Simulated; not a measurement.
# MoSi2N4 monolayer: dipole of the cell against applied field, fitted and tested on a withheld row

System: MoSi2N4 monolayer, 4 N, 2 Si and 1 Mo in the cell. Cell as run: a = 2.886, b = 2.886, c = 25.058 Å, angles 90.0, 90.0, 120.0°, 7 atoms. From the study “MoSi2N4 monolayer in a perpendicular field”.

Method: plane-wave DFT, PBE-D3(BJ), built-in PAW; response to a field along the normal, atoms held. Semilocal functionals give gaps that are too small, and excitons are not included. The field series itself is without spin-orbit coupling. The outer anions sit over the metal atoms, one of several polytypes of such layers and not the lowest for every compound.

The table, with one value held back:

```
applied field (V/Å)  dipole of the cell (e·Å)
               -0.2                   -0.0627
               -0.1                   -0.0314
                  0                    0.0000
                0.1                         ?
                0.2                    0.0627
               0.35                    0.1098
```

Choose a law, fit it, and give the withheld dipole of the cell (applied field = 0.1 V/Å).

**Law.** In a weak field the induced dipole is proportional to the field, so the points should lie on a straight line whose intercept is the permanent dipole. In symbols, p = c0 + c1 F, with dipole of the cell in e·Å.

**Fit.** Least squares on 5 rows: the means are 0.05 for F and 0.01568 for the value; the sums about the means are Sxx = 0.2 and Sxy = 0.06273. So c1 = Sxy/Sxx = 0.31365 and c0 = 0.01568 − c1 × 0.05 = -2.5000e-6.

```
applied field (V/Å)  computed       fit  computed − fit
               -0.2   -0.0627  -0.06273         0.00003
               -0.1   -0.0314  -0.03137        -0.00003
                  0    0.0000   0.00000         0.00000
                0.2    0.0627   0.06273        -0.00003
               0.35    0.1098   0.10977         0.00003
```

The slope, 0.314 e Å²/V, is the response of the cell; times 14.40 eV Å it is a polarisability volume α of 4.52 Å³. Over the cell's area of 7.212 Å², 4πα/A = 7.87 Å, which in a slab model is d (1 − 1/ε).

**Prediction.** At applied field = 0.1 V/Å the law predicts 0.03136 e·Å. The computed value is 0.0314 e·Å, within one unit of its last digit of the prediction. The row lies between fitted rows, so this is an interpolation. The miss is of the size of the rounding of the printed values.

Wall times in the study that this comes from, which may hold more runs than are used here (PBE-D3(BJ), Si2MoN4, 7 atoms, k-mesh 18×18×1, cutoff 420 eV), all on 4 threads of Arm Neoverse V2, shared host:

| run | runs | wall time |
| --- | --- | --- |
| SCF, bands and DOS | 2 | 21 to 23 s each |
| SCF and bands | 4 | 11 s each |

[Logs are printed without paths, hosts, clocks, repeated set-up lines and the standing remarks that a program may print on its own settings, such as how far it seeks lower states.]

[Hosts, paths, dates, database ids (printed as entryN), source tags and the programs' standing remarks are cut or masked in the printed files.]

[Maps of the electrostatic potential energy from the program leave out the sawtooth potential of an applied field or a dipole correction, so their vacuum need not be flat; planar profiles and work functions include it.]
